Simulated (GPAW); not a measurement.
### wurtzite (GaN)₁₋ₓ(InN)ₓ at x = 0.875: the N K absorption edge

The cell holds 16 atoms: 1 Ga, 8 N and 7 In. Its edges and angles: a = 7.001 Å, b = 6.063 Å, c = 5.638 Å, α = 90.0°, β = 90.0°, γ = 90.0°. 16-atom wurtzite cell, 7 of 8 Ga sites taken by In at random, lattice constants typed for the ends and interpolated (Vegard), atoms relaxed.

```yaml
method: X-ray absorption from dipole matrix elements to empty bands, plane-wave PAW LDA (and 2 further levels or steps)
program: GPAW 26.7.0
settings_of_one_run: absorber element N, edge K, core hole XCH, cutoff 500 eV, 3×3×3 k-mesh, smearing width 0.1 eV, charge keyword -1 e, hole distance 5.638 Å, k mesh spectrum 4×4×4, empty bands 124, core width tabulated 0.1163 eV
cost: 6 runs, 19 min in all on 4 MPI ranks of Arm Neoverse V1, shared host (the runs of this entry)
notes: The holes are only 5.6 Å apart, so the shape is probably not converged with cell size; no larger cell was run here. The mesh is coarse (0.28 Å⁻¹ between points), so small maxima may be mesh ripples.
absorber_and_edge: N K, atom 2 of the ground-state input (counted from 1)
surroundings: 1 Ga at 1.99 Å and 3 In at 2.16 Å (distorted tetrahedral)
highest_intensity_below_16_ev: 3.6 eV above the zero, height 3.26
photon_energy_of_the_zero_with_the_added_terms: 393.6 eV (raw 401.4 eV; LDA puts this hole about 4 eV below PBE, itself good to a few eV)
```

The N K edge of atom 2, with 1 Ga at 1.99 Å and 3 In at 2.16 Å (distorted tetrahedral), has its highest intensity of the first 16 eV at 3.6 eV above the zero, near 397 eV in photon energy (LDA puts this hole about 4 eV below PBE, itself good to a few eV), 3.3 times the mean level of the first 20 eV (Gaussian full width 0.9 eV up to 4 eV, rising linearly to 3.5 eV at 25 eV). At the N K edge of atom 2 polarisation matters most near 3.7 eV, where the curves differ by 2.2 on this scale.

[Logs are printed without paths, hosts, clocks, repeated set-up lines and the standing remarks that a program may print on its own settings, such as how far it seeks lower states.]

[Hosts, paths, dates, database ids (printed as entryN), source tags and the programs' standing remarks are cut or masked in the printed files.]

[Lists of maxima count a maximum above −3 eV only where it reaches 4 % of the highest in the window and stands out from its surroundings by 2 % of it (1.5 % where it reaches 55 %); shoulders and weaker maxima are passed over, and of the rest the first, up to two pre-edge ones and the few strongest are named.]
